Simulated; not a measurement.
# Simulated STM of Cu(100)-(3x1)-Li, hollow site

Aim: Tersoff-Hamann images and vacuum spectra of Cu(100)-(3x1)-Li, hollow site.

Program: an electronic-structure code. Level of theory: plane-wave DFT, PBE-D3(BJ), built-in PAW, in the first sound run; inputs show where later runs differ. Results are calculated unless marked as measured.

Report form: the programs' logs are mostly left out.

**1. Set-up**

The cell holds 13 atoms: 12 Cu and 1 Li. Cell: a = 7.658 Å, b = 2.553 Å, c = 24.357 Å, α = 90.0°, β = 90.0°, γ = 90.0°. Vacuum lies along c.

**2. Relaxing the slab**

The structure is relaxed first, because levels and dipoles at a surface follow the positions of the outer atoms.

Input file input.yaml:

```yaml
crystal:
  lattice:
    - [7.6579664403, 0.0, 0.0]
    - [0.0, 2.5526554801, 0.0]
    - [0.0, 0.0, 24.3572602812]
  atoms:
    - { symbol: Cu, position: [0.16666667, 0.5, 0.3489719247] }
    - { symbol: Cu, position: [0.5, 0.5, 0.3489719247] }
    - { symbol: Cu, position: [0.83333333, 0.5, 0.3489719247] }
    - { symbol: Cu, position: [0.0, 0.0, 0.4230771393] }
    - { symbol: Cu, position: [0.33333333, 0.0, 0.4230771393] }
    - { symbol: Cu, position: [0.66666667, 0.0, 0.4230771393] }
    - { symbol: Cu, position: [0.16666667, 0.5, 0.4971823539] }
    - { symbol: Cu, position: [0.5, 0.5, 0.4971823539] }
    - { symbol: Cu, position: [0.83333333, 0.5, 0.4971823539] }
    - { symbol: Cu, position: [0.0, 0.0, 0.5712875684] }
    - { symbol: Cu, position: [0.33333333, 0.0, 0.5712875684] }
    - { symbol: Cu, position: [0.66666667, 0.0, 0.5712875684] }
    - { symbol: Li, position: [0.1666666667, 0.5, 0.6510280753] }
kpoints:
  mp_grid: { grid: [4, 11, 1] }
hamiltonian:
  xc: pbe
  dispersion: d3bj
scf:
  occupations: { method: fermi_dirac, width: 0.1 }
  convergence: { dr2_threshold: 1.0e-08 }
efield:
  axis: 3
  dipole_correction: true
  ramp_position: 0.97
  ramp_width: 0.06
relax:
  f_tol: 0.015
  max_steps: 90
  constraints: [{ sites: [0, 1, 2, 3, 4, 5] }]
output:
  write_potential: true
  write_density: true
  volumetric_format: npy
```

Started as:

```
$ dft run input.yaml --threads 4 --pin off --max-ram 6144MiB --backend cpu --events-out ev --progress --plain --runs-dir out
```

Wall time 3.2 min (4 threads of Arm Neoverse V1, shared host); peak memory 1.9 GiB; 13 min of CPU time.

The steps of the relaxation:

```csv
step,energy less that of the first step (eV),largest force component (eV/Å)
1,0.0000,0.4144
2,-0.0497,0.0936
3,-0.0573,0.0370
4,-0.0579,0.0044
```

The run keeps the 4 symmetry operations that it works with, so distortions that break them were not tested.

The atoms that moved most (Å):

```csv
atom,dx,dy,dz,length
Li13,0.000,0.000,-0.264,0.264
Cu11,0.020,0.000,-0.073,0.076
Cu10,-0.020,0.000,-0.073,0.076
Cu12,0.000,0.000,-0.057,0.057
Cu7,0.000,0.000,-0.032,0.032
Cu8,0.008,0.000,-0.026,0.027
Cu9,-0.008,0.000,-0.026,0.027
```

The relaxed structure:

```cif
data_structure
_symmetry_space_group_name_H-M 'P 1'
_symmetry_Int_Tables_number 1
_cell_length_a 7.6580
_cell_length_b 2.5527
_cell_length_c 24.3573
_cell_angle_alpha 90.000
_cell_angle_beta 90.000
_cell_angle_gamma 90.000
_cell_volume 476.14
loop_
_atom_site_label
_atom_site_type_symbol
_atom_site_fract_x
_atom_site_fract_y
_atom_site_fract_z
_atom_site_occupancy
Cu1 Cu 0.16667 0.50000 0.34897 1
Cu2 Cu 0.50000 0.50000 0.34897 1
Cu3 Cu 0.83333 0.50000 0.34897 1
Cu4 Cu 0.00000 0.00000 0.42308 1
Cu5 Cu 0.33333 0.00000 0.42308 1
Cu6 Cu 0.66667 0.00000 0.42308 1
Cu7 Cu 0.16667 0.50000 0.49585 1
Cu8 Cu 0.50098 0.50000 0.49613 1
Cu9 Cu 0.83235 0.50000 0.49613 1
Cu10 Cu 0.99736 0.00000 0.56829 1
Cu11 Cu 0.33597 0.00000 0.56829 1
Cu12 Cu 0.66667 0.00000 0.56896 1
Li13 Li 0.16667 0.50000 0.64017 1
```

This step gave:

- energy at zero smearing: -79708.6611 eV
- work function, upper face: 2.975 eV
- work function, lower face: 4.556 eV
- dipole along the normal: 0.1708 e·Å
- step between the vacuum levels: -1.581 eV

The relaxation took 4 steps and lowered the energy by 0.058 eV; the largest force on the free atoms ends at 0.0044 eV/Å.

The work function of the upper face is 2.98 eV.

**3. Band densities for the images**

This step: plane-wave DFT, PBE-D3(BJ), built-in PAW; Tersoff-Hamann images.

In the Tersoff-Hamann model the current follows the density of the states between the Fermi level and the bias, at the tip's place. That density is a faint tail, so the mesh is dense, empty bands are added and converged tightly, and narrow windows give the spectrum.

Input file input.yaml:

```yaml
crystal:
  lattice:
    - [7.6579664403, 0.0, 0.0]
    - [0.0, 2.5526554801, 0.0]
    - [0.0, 0.0, 24.3572602812]
  atoms:
    - { symbol: Cu, position: [0.1666666667, 0.5, 0.3489719247] }
    - { symbol: Cu, position: [0.5000000017, 0.5, 0.3489719247] }
    - { symbol: Cu, position: [0.8333333317, 0.5, 0.3489719247] }
    - { symbol: Cu, position: [1.7e-09, 0.0, 0.4230771393] }
    - { symbol: Cu, position: [0.3333333317, 0.0, 0.4230771393] }
    - { symbol: Cu, position: [0.6666666667, 0.0, 0.4230771393] }
    - { symbol: Cu, position: [0.1666666667, 0.5, 0.4958520266] }
    - { symbol: Cu, position: [0.5009834733, 0.5, 0.4961345278] }
    - { symbol: Cu, position: [0.8323498601, 0.5, 0.4961345278] }
    - { symbol: Cu, position: [-0.0026412325, 0.0, 0.5682892799] }
    - { symbol: Cu, position: [0.3359745659, 0.0, 0.5682892799] }
    - { symbol: Cu, position: [0.6666666667, 0.0, 0.5689561932] }
    - { symbol: Li, position: [0.1666666667, 0.5, 0.6401736987] }
kpoints:
  mp_grid: { grid: [8, 24, 1] }
hamiltonian:
  xc: pbe
  dispersion: d3bj
scf:
  occupations: { method: fermi_dirac, width: 0.05 }
  convergence: { dr2_threshold: 1.0e-09 }
  n_extra_bands: 26
efield:
  axis: 3
  dipole_correction: true
  ramp_position: 0.97
  ramp_width: 0.06
output:
  band_densities:
    - { e_range: [-0.05, 0] }
    - { e_range: [-0.4, 0] }
    - { e_range: [-1.2, 0] }
    - { e_range: [0, 0.05] }
    - { e_range: [0, 0.4] }
    - { e_range: [0, 1.2] }
    - { e_range: [-2.0, -1.8] }
    - { e_range: [-1.8, -1.6] }
    - { e_range: [-1.6, -1.4] }
    - { e_range: [-1.4, -1.2] }
    - { e_range: [-1.2, -1.0] }
    - { e_range: [-1.0, -0.8] }
    - { e_range: [-0.8, -0.6] }
    - { e_range: [-0.6, -0.4] }
    - { e_range: [-0.4, -0.2] }
    - { e_range: [-0.2, 0.0] }
    - { e_range: [0.0, 0.2] }
    - { e_range: [0.2, 0.4] }
    - { e_range: [0.4, 0.6] }
    - { e_range: [0.6, 0.8] }
    - { e_range: [0.8, 1.0] }
    - { e_range: [1.0, 1.2] }
    - { e_range: [1.2, 1.4] }
    - { e_range: [1.4, 1.6] }
    - { e_range: [1.6, 1.8] }
    - { e_range: [1.8, 2.0] }
  band_residual_tolerance: 0.0001
  dos: { projected: true, e_range: [-5, 4] }
  write_potential: true
  write_density: true
  volumetric_format: npy
```

The job ended after 4.7 min (4 threads; peak memory 4.6 GiB).

Numbers from this step:

```yaml
energy_at_zero_smearing: -79708.6462 eV
work_function_upper_face: 2.969 eV
work_function_lower_face: 4.558 eV
dipole_along_the_normal: 0.1716 e·Å
decay_constant_at_minus_0p05_v: 0.8925 Å⁻¹
decay_constant_at_minus_0p4_v: 0.9078 Å⁻¹
decay_constant_at_minus_1p2_v: 0.9244 Å⁻¹
decay_constant_at_plus_0p05_v: 0.9065 Å⁻¹
decay_constant_at_plus_0p4_v: 0.8930 Å⁻¹
decay_constant_at_plus_1p2_v: 0.7542 Å⁻¹
step_between_the_vacuum_levels: -1.589 eV
```

Tip height over the top atom over a1 and a2. Constant current at the density 3.096e-05 e/Å^3, sample bias +0.4 V.

Values in Å, 12 rows by 16 columns, each cell a mean:
```
4.22 4.32 4.38 4.38 4.32 4.21 4.02 3.78 3.49 3.16 2.93 2.95 3.18 3.52 3.80 4.03
4.22 4.32 4.38 4.38 4.32 4.21 4.02 3.78 3.49 3.16 2.93 2.95 3.18 3.52 3.80 4.03
4.22 4.32 4.38 4.38 4.32 4.20 4.02 3.78 3.49 3.16 2.93 2.94 3.17 3.52 3.80 4.03
4.22 4.32 4.38 4.37 4.31 4.20 4.02 3.78 3.49 3.16 2.93 2.94 3.17 3.52 3.80 4.03
4.22 4.32 4.38 4.37 4.31 4.20 4.02 3.78 3.49 3.16 2.93 2.94 3.17 3.51 3.80 4.03
4.22 4.32 4.38 4.37 4.31 4.20 4.02 3.78 3.49 3.16 2.93 2.94 3.17 3.51 3.80 4.03
4.22 4.32 4.38 4.37 4.31 4.20 4.02 3.78 3.49 3.16 2.93 2.94 3.17 3.51 3.80 4.03
4.22 4.32 4.38 4.37 4.31 4.20 4.02 3.78 3.49 3.16 2.93 2.94 3.17 3.52 3.80 4.03
4.22 4.32 4.38 4.38 4.32 4.20 4.02 3.78 3.49 3.16 2.93 2.94 3.17 3.52 3.80 4.03
4.22 4.32 4.38 4.38 4.32 4.20 4.02 3.78 3.49 3.16 2.93 2.95 3.18 3.52 3.80 4.03
4.22 4.32 4.38 4.38 4.32 4.21 4.02 3.78 3.49 3.16 2.93 2.95 3.18 3.52 3.80 4.03
4.22 4.32 4.38 4.38 4.32 4.21 4.02 3.78 3.49 3.16 2.93 2.95 3.18 3.52 3.80 4.03
```
Columns: a1 from 0 to 0.963; rows upwards: a2 from 0 to 0.944.

Tip height over the top atom over a1 and a2. Constant current at the density 3.584e-04 e/Å^3, sample bias +1.2 V.

Values in Å, 12 rows by 16 columns, each cell a mean:
```
4.25 4.37 4.43 4.43 4.36 4.23 4.02 3.72 3.34 2.88 2.53 2.55 2.90 3.38 3.75 4.03
4.25 4.37 4.43 4.43 4.36 4.23 4.02 3.72 3.34 2.88 2.52 2.55 2.90 3.38 3.75 4.03
4.25 4.37 4.43 4.43 4.36 4.23 4.02 3.72 3.34 2.88 2.52 2.54 2.90 3.38 3.74 4.03
4.25 4.37 4.43 4.43 4.36 4.23 4.02 3.71 3.34 2.87 2.52 2.54 2.89 3.38 3.74 4.03
4.25 4.37 4.43 4.43 4.36 4.23 4.02 3.71 3.34 2.87 2.52 2.54 2.89 3.37 3.74 4.03
4.25 4.37 4.43 4.43 4.36 4.23 4.02 3.71 3.34 2.87 2.52 2.54 2.89 3.37 3.74 4.03
4.25 4.37 4.43 4.43 4.36 4.23 4.02 3.71 3.34 2.87 2.52 2.54 2.89 3.37 3.74 4.03
4.25 4.37 4.43 4.43 4.36 4.23 4.02 3.71 3.34 2.87 2.52 2.54 2.89 3.38 3.74 4.03
4.25 4.37 4.43 4.43 4.36 4.23 4.02 3.72 3.34 2.87 2.52 2.54 2.90 3.38 3.74 4.03
4.25 4.37 4.43 4.43 4.36 4.23 4.02 3.72 3.34 2.88 2.52 2.54 2.90 3.38 3.75 4.03
4.25 4.37 4.43 4.43 4.36 4.23 4.02 3.72 3.34 2.88 2.53 2.55 2.90 3.38 3.75 4.03
4.25 4.37 4.43 4.43 4.36 4.23 4.02 3.72 3.34 2.88 2.53 2.55 2.90 3.38 3.75 4.03
```
Columns: a1 from 0 to 0.963; rows upwards: a2 from 0 to 0.944.

Tip height over the top atom over a1 and a2. Constant current at the density 7.627e-06 e/Å^3, sample bias -0.05 V.

Ten even steps from '_' (2.90 Å) to '@' (4.38 Å):
```
%%@@@@@@@@@@@@@@@@%%####**++--::..______..::--++**####
%%@@@@@@@@@@@@@@@@%%####**++--::..______..::--++**####
%%@@@@@@@@@@@@@@@@%%####**++--::..______..::--++**####
%%@@@@@@@@@@@@@@@@%%####**++--::..______..::--++**####
%%@@@@@@@@@@@@@@@@%%####**++--::..______..::--++**####
%%@@@@@@@@@@@@@@@@%%####**++--::..______..::--++**####
%%@@@@@@@@@@@@@@@@%%####**++--::..______..::--++**####
%%@@@@@@@@@@@@@@@@%%####**++--::..______..::--++**####
%%@@@@@@@@@@@@@@@@%%####**++--::..______..::--++**####
%%@@@@@@@@@@@@@@@@%%####**++--::..______..::--++**####
%%@@@@@@@@@@@@@@@@%%####**++--::..______..::--++**####
%%@@@@@@@@@@@@@@@@%%####**++--::..______..::--++**####
%%@@@@@@@@@@@@@@@@%%####**++--::..______..::--++**####
%%@@@@@@@@@@@@@@@@%%####**++--::..______..::--++**####
%%@@@@@@@@@@@@@@@@%%####**++--::..______..::--++**####
%%@@@@@@@@@@@@@@@@%%####**++--::..______..::--++**####
%%@@@@@@@@@@@@@@@@%%####**++--::..______..::--++**####
%%@@@@@@@@@@@@@@@@%%####**++--::..______..::--++**####
```
Columns: a1 from 0 to 0.963; rows upwards: a2 from 0 to 0.944.

Tip height over the top atom over a1 and a2. Constant current at the density 4.469e-05 e/Å^3, sample bias -1.2 V.

Ten even steps from '0' (3.03 Å) to '9' (4.36 Å):
```
899999999876543210001234567
899999999876543210001234567
899999999876543210001234567
899999999876543210001234567
899999999876543210001234567
899999999876543210001234567
899999999876543210001234567
899999999876543210001234567
899999999876543210001234567
899999999876543210001234567
899999999876543210001234567
899999999876543210001234567
899999999876543210001234567
899999999876543210001234567
899999999876543210001234567
899999999876543210001234567
899999999876543210001234567
899999999876543210001234567
```
Columns: a1 from 0 to 0.963; rows upwards: a2 from 0 to 0.944.

Density over a1 and a2. Constant height 4 Å over the top atom, sample bias -0.4 V.

Ten even steps from '_' (0.45 × 1e-5 e/Å³) to '@' (5.09 × 1e-5 e/Å³):
```
**##%%@@@@@@@@%%##**++--::....______________....::--++
**##%%@@@@@@@@%%##**++--::....______________....::--++
**##%%@@@@@@@@%%##**++--::....______________....::--++
**##%%@@@@@@@@%%##**++--::....______________....::--++
**##%%@@@@@@@@%%##**++--::....______________....::--++
**##%%@@@@@@@@%%##**++--::....______________....::--++
**##%%@@@@@@@@%%##**++--::....______________....::--++
**##%%@@@@@@@@%%##**++--::....______________....::--++
**##%%@@@@@@@@%%##**++--::....______________....::--++
**##%%@@@@@@@@%%##**++--::....______________....::--++
**##%%@@@@@@@@%%##**++--::....______________....::--++
**##%%@@@@@@@@%%##**++--::....______________....::--++
**##%%@@@@@@@@%%##**++--::....______________....::--++
**##%%@@@@@@@@%%##**++--::....______________....::--++
**##%%@@@@@@@@%%##**++--::....______________....::--++
**##%%@@@@@@@@%%##**++--::....______________....::--++
**##%%@@@@@@@@%%##**++--::....______________....::--++
**##%%@@@@@@@@%%##**++--::....______________....::--++
```
Columns: a1 from 0 to 0.963; rows upwards: a2 from 0 to 0.944.

Table of local density of states 4 A over the top atom by energy, zero at the Fermi level; values in e/(Å³ eV):

```csv
energy (eV),mean over the cell,over Li (atom 13),over Cu (atom 10)
-1.90,2.2e-6,3.8e-6,2.9e-6
-1.70,2.9e-6,5.2e-6,3.8e-6
-1.50,2.8e-6,5.0e-6,3.6e-6
-1.30,3.9e-6,7.3e-6,5.3e-6
-1.10,7.0e-6,1.4e-5,9.8e-6
-0.90,1.4e-5,2.8e-5,1.9e-5
-0.70,2.8e-5,5.2e-5,3.7e-5
-0.50,5.2e-5,1.0e-4,7.1e-5
-0.30,6.6e-5,1.3e-4,9.1e-5
-0.10,5.6e-5,1.2e-4,8.0e-5
-0.03,1.5e-4,3.1e-4,2.1e-4
0.03,4.4e-5,8.5e-5,6.0e-5
0.10,6.7e-5,1.4e-4,9.3e-5
0.30,8.8e-5,1.8e-4,1.2e-4
0.50,3.4e-4,7.1e-4,4.7e-4
0.70,3.1e-4,6.4e-4,4.3e-4
0.90,5.3e-4,0.00109,7.3e-4
1.10,4.5e-4,9.4e-4,6.4e-4
1.30,4.8e-4,9.4e-4,6.5e-4
1.50,4.9e-4,9.7e-4,6.7e-4
1.70,0.00142,0.00290,0.00196
1.90,7.3e-4,0.00139,9.8e-4
```

States from 0 to 1.2 eV. The planar mean of the window's density by height over the top atom:

```csv
height over the top atom (Å),planar mean of the window's density (e/Å³)
1.50,0.0100
1.75,0.00773
2.00,0.00580
2.25,0.00426
2.50,0.00307
2.75,0.00219
3.00,0.00155
3.25,0.00109
3.50,7.6e-4
3.75,5.2e-4
4.00,3.6e-4
4.25,2.4e-4
4.50,1.7e-4
4.75,1.1e-4
5.00,7.6e-5
5.25,5.1e-5
5.50,3.4e-5
5.75,2.3e-5
6.00,1.5e-5
6.25,1.0e-5
6.50,6.9e-6
6.75,4.6e-6
7.00,3.1e-6
```

Projected DOS per atom over height of the atomic layer and energy from the Fermi level. Layers: Cu3 Cu3 Cu3 Cu3 Li from below.

Values in states/eV, 22 rows by 5 columns, each cell a mean:
```
0.29 0.14 0.10 0.13 0.04
0.22 0.08 0.08 0.12 0.03
0.06 0.07 0.08 0.11 0.05
0.10 0.11 0.12 0.15 0.10
0.10 0.11 0.11 0.12 0.14
0.14 0.16 0.15 0.16 0.23
0.17 0.19 0.18 0.18 0.35
0.19 0.20 0.19 0.20 0.40
0.22 0.24 0.22 0.23 0.43
0.26 0.25 0.24 0.23 0.33
0.33 0.27 0.29 0.29 0.33
0.37 0.31 0.30 0.32 0.23
0.80 0.40 0.37 0.44 0.14
5.21 3.31 2.88 2.87 0.09
5.23 3.13 3.59 4.57 0.11
4.88 3.14 3.02 4.82 0.15
3.14 3.14 3.36 4.23 0.14
2.14 3.00 2.94 2.93 0.09
1.57 2.40 1.98 2.14 0.02
1.00 2.69 2.44 1.33 0.01
0.68 1.84 2.22 1.11 0.04
0.41 1.02 1.19 0.52 0.05
```
Columns: height of the atomic layer (Å) from 8.5 to 15.6; rows upwards: energy from the Fermi level (eV) from -4.97 to 3.92.

Band density in the ca plane at fractional y = 0.500, with atoms of Cu and Li within 0.2 Å of it.

Ten steps, logarithmic in the rise over the least value, from '0' (0.00 × 1e-2 Å⁻³) to '9' (3.76 × 1e-2 Å⁻³), each cell a mean:
```
11233332222222233333333332221100000000000000
11233432222222454333333322211100000000000000
11235762112224786333333322111000000000000000
11246863112224897323333221110000000000000000
01234542112223575333333221100000000000000000
01233332222222343323333221100000000000000000
01233332222222222223333221100000000000000000
01233332222222233223333221100000000000000000
01234432222222454333333221100000000000000000
11235752112224796323333221100000000000000000
11236863112224897333333222110000000000000000
11234542122223575333333322111000000000000000
11233332222222333333333332221100000000000000
12233332222222233333333333222110000000000000
12333322222333333333333333322110000000000000
12343432223333454343333322332211000000000000
13456863123333796444433233232211000000000000
13457973123334897444433233233211000000000000
12344642223333575344333222232211000000000000
12333322223333333333333322332211000000000000
12233322222222233333333333222110000000000000
```
Columns run along c (16.0 Å, from fractional 0.28 to 0.93 of the cell), rows up along a (7.7 Å). Atoms in or near the plane, at fractional coordinates: Cu at (0.35, 0.17), Cu at (0.35, 0.50), Cu at (0.35, 0.83), Cu at (0.50, 0.17), Cu at (0.50, 0.50), Cu at (0.50, 0.83), Li at (0.64, 0.17).

Band density in the ca plane at fractional y = 0.500, with atoms of Cu and Li within 0.2 Å of it.

Values in Å⁻³, 11 rows by 16 columns, each cell a mean:
```
0.00 0.01 0.01 0.00 0.01 0.01 0.01 0.01 0.01 0.00 0.00 0.00 0.00 0.00 0.00 0.00
0.00 0.05 0.05 0.00 0.01 0.11 0.01 0.01 0.00 0.00 0.00 0.00 0.00 0.00 0.00 0.00
0.00 0.02 0.02 0.00 0.01 0.03 0.01 0.01 0.00 0.00 0.00 0.00 0.00 0.00 0.00 0.00
0.00 0.01 0.01 0.00 0.01 0.01 0.01 0.01 0.00 0.00 0.00 0.00 0.00 0.00 0.00 0.00
0.00 0.02 0.01 0.00 0.01 0.03 0.01 0.01 0.00 0.00 0.00 0.00 0.00 0.00 0.00 0.00
0.00 0.05 0.05 0.00 0.01 0.12 0.01 0.01 0.00 0.00 0.00 0.00 0.00 0.00 0.00 0.00
0.00 0.01 0.01 0.00 0.01 0.01 0.01 0.01 0.01 0.00 0.00 0.00 0.00 0.00 0.00 0.00
0.00 0.01 0.01 0.01 0.01 0.01 0.01 0.01 0.01 0.00 0.00 0.00 0.00 0.00 0.00 0.00
0.00 0.03 0.03 0.00 0.01 0.07 0.01 0.01 0.01 0.01 0.00 0.00 0.00 0.00 0.00 0.00
0.00 0.04 0.04 0.00 0.01 0.08 0.01 0.01 0.01 0.01 0.00 0.00 0.00 0.00 0.00 0.00
0.00 0.01 0.01 0.01 0.01 0.01 0.01 0.01 0.01 0.00 0.00 0.00 0.00 0.00 0.00 0.00
```
Columns run along c (16.0 Å, from fractional 0.28 to 0.93 of the cell), rows up along a (7.7 Å). Atoms in or near the plane, at fractional coordinates: Cu at (0.35, 0.17), Cu at (0.35, 0.50), Cu at (0.35, 0.83), Cu at (0.50, 0.17), Cu at (0.50, 0.50), Cu at (0.50, 0.83), Li at (0.64, 0.17).

(Part 1 of 2 ends here.)

[Logs are printed without paths, hosts, clocks, repeated set-up lines and the standing remarks that a program may print on its own settings, such as how far it seeks lower states.]

[Hosts, paths, dates, database ids (printed as entryN), source tags and the programs' standing remarks are cut or masked in the printed files.]
